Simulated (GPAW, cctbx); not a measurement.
# How far are the atoms of BaLiF3 from free atoms?

Question: by how much does bonding change the X-ray structure factors of BaLiF3, how firmly does DFT give the change, and what does a routine refinement make of it?

The structure was built from the perovskite structure type, with a starting volume within about 10 % of a database entry's, and then relaxed; it need not be the stable form. All numbers below are calculated.

### 1. Find the equilibrium geometry

The density hangs on the geometry, so cell and atoms are relaxed first, with the symmetry held. The cutoff is set higher than for the density because stress converges slowly with plane waves.

Settings: GPAW 26.7.0, PBE, 900 eV, 4×4×4 k-points, Fermi–Dirac width 0.05 eV, BFGS to 0.03 eV/Å.

```text
cell
1.0
     4.137251823    0.000000000    0.000000000
     0.000000000    4.137251823    0.000000000
     0.000000000    0.000000000    4.137251823
Ba Li F
1 1 3
Direct
0.000000000 0.000000000 0.000000000
0.500000000 0.500000000 0.500000000
0.000000000 0.500000000 0.500000000
0.500000000 0.000000000 0.500000000
0.500000000 0.500000000 0.000000000
```

```console
$ OMP_NUM_THREADS=1 mpirun -n 4 gpaw python run.py > gpaw.log
```

```text
BFGS:    0      -26.558433        0.428794
BFGS:    1      -26.563410        0.411281
BFGS:    2      -26.593088        0.059715
BFGS:    3      -26.601413        0.006148
cell  4.0297 4.0297 4.0297  90.00 90.00 90.00
volume 65.435 A^3, largest force 0.000 eV/A, largest stress 0.08 GPa
```

After 3 steps the volume has changed by -7.6 % and the energy by -0.043 eV; the largest stress left is 0.08 GPa. It took 19 s on 4 cores of Intel(R) Xeon(R) Platinum 8559C (Emerald Rapids) (shared host), peak memory 0.8 GiB.

Relaxed structure: Pm-3m (no. 221), a = 4.0297 Å, b = 4.0297 Å, c = 4.0297 Å, α = 90.00°, β = 90.00°, γ = 90.00°.

| atom | mult. | x | y | z |
| --- | --- | --- | --- | --- |
| Ba1 | 1 | 0 | 0 | 0 |
| F1 | 3 | 0 | 1/2 | 1/2 |
| Li1 | 1 | 1/2 | 1/2 | 1/2 |

### 2. The all-electron density

X-rays see the whole electron density, so the PAW density is rebuilt with its core regions. Subtracting spherical free atoms from the same code cancels the cores and leaves the deformation density Δρ, the part due to bonding.

Settings: PBE, 550 eV, 5×5×5 k-points, Fermi–Dirac width 0.05 eV; primitive cell of 5 atoms.

```console
$ OMP_NUM_THREADS=1 mpirun -n 4 gpaw python run.py > gpaw.log
```

```text
|iter:   1|       0s |  -27.530176 | -0.25 |       |
|iter:   2|       1s |  -27.233707 | -1.83 | -1.13 |
|iter:   3|       1s |  -26.315924 | -0.73 | -1.17 |
...
|iter:   7|       2s |  -26.326442c| -5.96 | -3.33 |
|iter:   8|       2s |  -26.326445c| -7.11 | -3.87 |
|iter:   9|       2s |  -26.326445c| -7.93c| -4.95c|
```

```text
grid (48, 48, 48)  electrons 86.000  moved by bonding 0.921 e
deformation density beyond 0.5 A of the nuclei: max 0.162, min -0.042 e/A^3
atom        x       y       z   Voronoi charge  moment
Ba1    0.0000  0.0000  0.0000      0.249       0.00
F 2    0.0000  0.5000  0.5000     -0.132       0.00
F 3    0.5000  0.0000  0.5000     -0.132       0.00
F 4    0.5000  0.5000  0.0000     -0.132       0.00
Li5    0.5000  0.5000  0.5000      0.147       0.00
mean inner potential of superposed free atoms 19.112 V
total magnetic moment 0.000 muB
```

Deformation density in a plane through the shortest contact of the F atom at the origin, in 0.01 e/Å³ (clipped at ±99); x from -1.6 to 3.6 Å, y from 2.4 down to -2.4 Å:

```text
 -3  -2   0  -2  -3  -2  -2   0  -2  -3  -4  -4  -3  -1   0  -3
 -3  -3  -2   0   0   0   0  -1  -3  -3  -3  -3  -3  -2  -1   0
 -3  -3  -3  -2  -1  -1  -2  -3  -3  -3  -2  -2  -3  -3  -3  -2
 -3  -3  -3  -2  -1   0  -2  -3  -3  -3  -2  -2  -3  -3  -3  -1
 -3  -3  -1   2   5   5   3  -1  -3  -3  -2  -2  -3  -2   0   4
 -2  -1   3  11   6   .  13   4  -1  -2   .  -2  -2   0   5  13
 -1   0   6  15   .   .  11   7   0  -1   .   .  -1   1   9   7
 -2  -1   3  11   6   .  13   4  -1  -2   .  -2  -2   0   5  13
 -3  -3  -1   2   5   5   3  -1  -3  -3  -2  -2  -3  -2   0   4
 -3  -3  -3  -2  -1   0  -2  -3  -3  -3  -2  -2  -3  -3  -3  -1
 -3  -3  -3  -2  -1  -1  -2  -3  -3  -3  -2  -2  -3  -3  -3  -2
 -3  -3  -2   0   0   0   0  -1  -3  -3  -3  -3  -3  -2  -1   0
 -3  -2   0  -2  -3  -2  -2   0  -2  -3  -4  -4  -3  -1   0  -3
```

Atoms in or within 0.15 Å of the plane: F (0.0, 0.0), Li (2.0, 0.0) Å. Dots mark points within about 0.45 Å of a nucleus; large values next to them are atomic features.

F gains most (-0.13 e) and Ba loses most (+0.25 e), as electronegativity suggests. Such charges fall far short of formal ones, since overlapping free atoms already put density on their neighbours. Along the shortest contact from the F atom at the map's origin, F–Li at 2.01 Å, Δρ is +0.03 e/Å³ at the midpoint and highest, +0.16, 0.58 Å from F (points within 0.5 Å of a nucleus left out): little piles up between the atoms, as in an ionic contact (the run has a band gap). At the midpoints of other shortest contacts it is -0.01 (Ba–F, 2.85 Å) and -0.02 (F–F, 2.85 Å) e/Å³. Point values carry grid noise of about 0.01 e/Å³. The run needed 9 iterations, 6.1 s.

### 3. Structure factors

The Fourier components of Δρ, added to those of the free atoms, give the static X-ray structure factors; the Mott–Bethe relation turns them into the Fourier components V of the potential that fast electrons feel.

```text
static structure factors of the conventional cell: F in electrons, V (Mott-Bethe) in volts
   h  k  l      d  |F| table  |F| free   |F| DFT   change   |V| free  |V| DFT  change %
   0  1  0  4.0297    39.526    39.611    39.307   -0.305     4.992    5.338      6.9
   0  1  1  2.8494    40.861    40.907    40.724   -0.183     5.171    5.276      2.0
   1  1  1  2.3265    61.272    61.166    61.824    0.658     7.141    6.892     -3.5
   0  2  0  2.0148    60.832    60.743    61.166    0.423     7.182    7.062     -1.7
   0  2  1  1.8021    32.870    32.942    32.811   -0.131     2.515    2.545      1.2
   1  2  1  1.6451    34.889    34.931    34.843   -0.088     2.857    2.873      0.6
   0  2  2  1.4247    50.438    50.400    50.395   -0.005     5.062    5.062      0.0
   1  2  2  1.3432    29.630    29.645    29.640   -0.005     1.814    1.815      0.0
   0  3  0  1.3432    29.630    29.645    29.609   -0.036     1.814    1.819      0.2
   0  3  1  1.2743    31.604    31.586    31.590    0.004     2.095    2.094     -0.0
   1  3  1  1.2150    43.018    43.027    42.994   -0.033     3.823    3.827      0.1
   2  2  2  1.1633    44.164    44.158    44.112   -0.047     3.966    3.970      0.1
   0  3  2  1.1176    27.460    27.452    27.445   -0.007     1.448    1.448      0.0
   1  3  2  1.0770    29.228    29.196    29.201    0.005     1.690    1.690     -0.0
```

The largest X-ray change is +0.66 e on 111, 1.1 % of |F|. For electrons V goes as (Z − F)/g², so a change of F counts against Z − F, which is small at low angle and wherever the atoms' terms cancel: |V| of 010 moves by +6.9 % (4.99 to 5.34 V) against -0.8 % in |F|. The tabulated Hartree–Fock atoms differ from the free DFT atoms by up to 0.11 e, so the choice of reference atom matters too.

### 4. The functional ladder

The same geometry is run with other functionals, to see whether the bonding signal is larger than the spread between approximations. Free atoms are LDA for LDA and PBE otherwise. Any other changed setting is in the row's label.

| run | ΔF 111 (e) | ΔF 020 (e) | ΔF 010 (e) | q(F) (e) | moved (e) | time |
| --- | --- | --- | --- | --- | --- | --- |
| PBE | +0.658 | +0.423 | -0.305 | -0.132 | 0.921 | 6.1 s |
| LDA | +0.595 | +0.371 | -0.311 | -0.125 | 0.850 | 5.8 s |
| revPBE | +0.692 | +0.451 | -0.304 | -0.135 | 0.967 | 6 s |

At the base's settings ΔF(111) spans +0.595 to +0.692 e, a spread of 15 % of the PBE value; over the three listed reflections the spread is at most 19 %, so sign and size hold across the functionals. Times are from shared hosts.

### 5. Refining ordinary atoms against data with bonding

Routine crystallography fits spherical atoms. To see the bias, intensities are simulated from tabulated atoms plus the DFT change ΔF, so that bonding alone can misfit (2108 reflections of the full sphere, merged to the counts below, to 0.5 Å, 0.5 % proportional noise plus counting noise, assumed isotropic U as listed, Δρ smeared by the mean U) and refined with cctbx over different ranges.

| range | data | R1 | GooF | U Ba1 (true 0.005) | U F1 (true 0.0091) | U Li1 (true 0.0111) | largest shift (Å) | Δρ max, min (e/Å³) |
| --- | --- | --- | --- | --- | --- | --- | --- | --- |
| all data | 79 | 0.0020 | 1.53 | 0.0050 | 0.0090 | 0.0117 | 0.0000 | 0.16, -0.08 |
| low resolution, d > 0.84 | 23 | 0.0029 | 2.48 | 0.0049 | 0.0089 | 0.0116 | 0.0000 | 0.13, -0.05 |
| high order, d < 0.75 | 49 | 0.0014 | 0.94 | 0.0050 | 0.0090 | 0.0116 | 0.0000 | 0.09, -0.04 |
| occupancies free, d > 0.7 | 36 | 0.0018 | 1.50 | 0.0050 | 0.0099 | 0.0123 | 0.0000 | 0.09, -0.05 |

With all data GooF is 1.53, so the misfit of spherical atoms stands above the noise; the top residual peak lies 0.76 Å from F and 1.26 Å from Li. No U is off by more than 3 s.u. at low resolution. Symmetry fixes every coordinate, so the shifts are zero by construction. With Ba1 held at 1 and the scale free, the other occupancies refine to F1 1.020(0.004) and Li1 1.011(0.018), on sites that are all full: they absorb part of the misfit, and only ratios to the fixed site mean anything.

### 6. Answer

Bonding moves 0.92 e in the primitive cell of BaLiF3 and changes the structure factors of the conventional cell in the table above by at most 0.66 e (111, 1.1 %). The shortest bond, F–Li, has Δρ = +0.03 e/Å³ at its midpoint, which with the charge transfer marks a mainly ionic contact. At the base's settings ΔF(111) spans +0.595 to +0.692 e, a spread of 15 % of the PBE value; over the three listed reflections the spread is at most 19 %, so sign and size hold across the functionals. With all data GooF is 1.53, so the misfit of spherical atoms stands above the noise. Limits: static density, frozen cores, no spin–orbit coupling.

[Outputs are excerpts: Python notices, other lines and further rows are left out; steps that failed or that the build refused (PBEsol, TPSS) are not shown.]

[Logs are printed without paths, hosts, clocks, repeated set-up lines and the standing remarks that a program may print on its own settings, such as how far it seeks lower states.]
